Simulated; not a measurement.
# Calculated records

## Relaxing (6,6) carbon nanotube bundle (120 atoms)

The cell holds 120 atoms: 120 C. Cell: a = 11.502 Å, b = 11.501 Å, c = 12.345 Å, α = 90.0°, β = 90.0°, γ = 120.0°. It derives from C (graphene). graphene sheet (a = 2.46 A) rolled into an (6,6) tube of diameter 8.14 A, 5 periods, hexagonal bundle with 3.3 A between walls; minimised with a classical potential (cell length normal to the plane free); then relaxed. The structure's axis is c.

- method: Kohn-Sham DFT, PBE+D3(BJ), PAW (set soft_2), plane waves
- program: unnamed code
- settings of one run: cutoff 420 eV, 2×2×1 k-mesh, Fermi-Dirac occupations, smearing width 0.025 eV
- cost: 2 runs, 3.2 min in all on 4 threads of Arm Neoverse V2, shared host (the runs of this entry)
- notes: The program’s warnings: xc potential rough in thin density. No gap is quoted: a carbon tube of such indices can be metallic, and the k-points needn’t hold the crossing of its bands.
- energy change in the relaxation: -18.92 meV/atom
- r.m.s. displacement: 0.038 Å
- largest displacement: 0.038 Å
- free energy per atom: -250.9410 eV/atom
- density: 1.692 g/cm³
- pressure: 0.01227 GPa
- r.m.s. force component: 0.0008 eV/Å
- wall time of the 2 DFT runs: 3.2 min

Relaxation lowers the energy by 18.9 meV/atom and moves atoms by 0.038 Å r.m.s. Displacements are taken in the final cell, so they leave out its strain. By the final cutoffs no bond was broken or made. The cell grew by 2.9 % in volume.

[Hosts, paths, dates, database ids (printed as entryN), source tags and the programs' standing remarks are cut or masked in the printed files.]
